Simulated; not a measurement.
MoS2 (2H monolayer), computed twice by G0W0.

The cell holds 3 atoms: 1 Mo and 2 S. Cell: a = 3.117 Å, b = 3.117 Å, c = 29.500 Å, α = 90.0°, β = 90.0°, γ = 120.0°. Vacuum lies along c.

```xyz
3
Lattice="3.1168 0.0000 0.0000 -1.5584 2.6992 0.0000 0.0000 0.0000 29.5000" Properties=species:S:1:pos:R:3
Mo    0.0000    1.7995   14.7500
S     1.5584    0.8997   16.3144
S     1.5584    0.8997   13.1856
```

The structure was relaxed with PBEsol-D3(BJ). The runs that relaxed it are not among those shown. PAW set soft_1, made with PBE.

The first (start PBEsol, 9×9×1 mesh, 481 empty bands, screening to 90 eV; 1 × NVIDIA H100 80GB HBM3 (shared by 6 runs) with 3 threads of AMD EPYC 7R13 (Zen 3), shared host) gave, on its mesh: starting gap 1.90 eV, G0W0 gap 2.65 eV, mean of 1 + 4πα/V (set by the cell height) 2.93, 59 s.

The second gave: starting gap 1.90 eV, G0W0 gap 2.62 eV, mean of 1 + 4πα/V (set by the cell height) 2.97, 25 s.

Question: What was changed in the input? Choose among start, files, mesh, bands and cutoff, frequency model or another key.

Changed: empty bands from 481 to 199 and screening cutoff (eV) from 90.0 to 50. The starting gap stayed, which rules out the functional and points to the GW step. Other changes could give like numbers; this is the one that was made.

Limits: not at the basis limit; coarse mesh for a sheet; no spin-orbit coupling.

[Paths, hosts, dates, memory and timing lines, banners, echoed tables and standing remarks are left out of the program output.]

[Logs are printed without paths, hosts, clocks, repeated set-up lines and the standing remarks that a program may print on its own settings, such as how far it seeks lower states.]

[Runs of the session that timed out or met a known fault of the program may be left out.]

[Cells called generated may have been cut or substituted from an entry of the Crystallography Open Database or the Materials Project.]

[Hosts, paths, dates, database ids (printed as entryN), source tags and the programs' standing remarks are cut or masked in the printed files.]
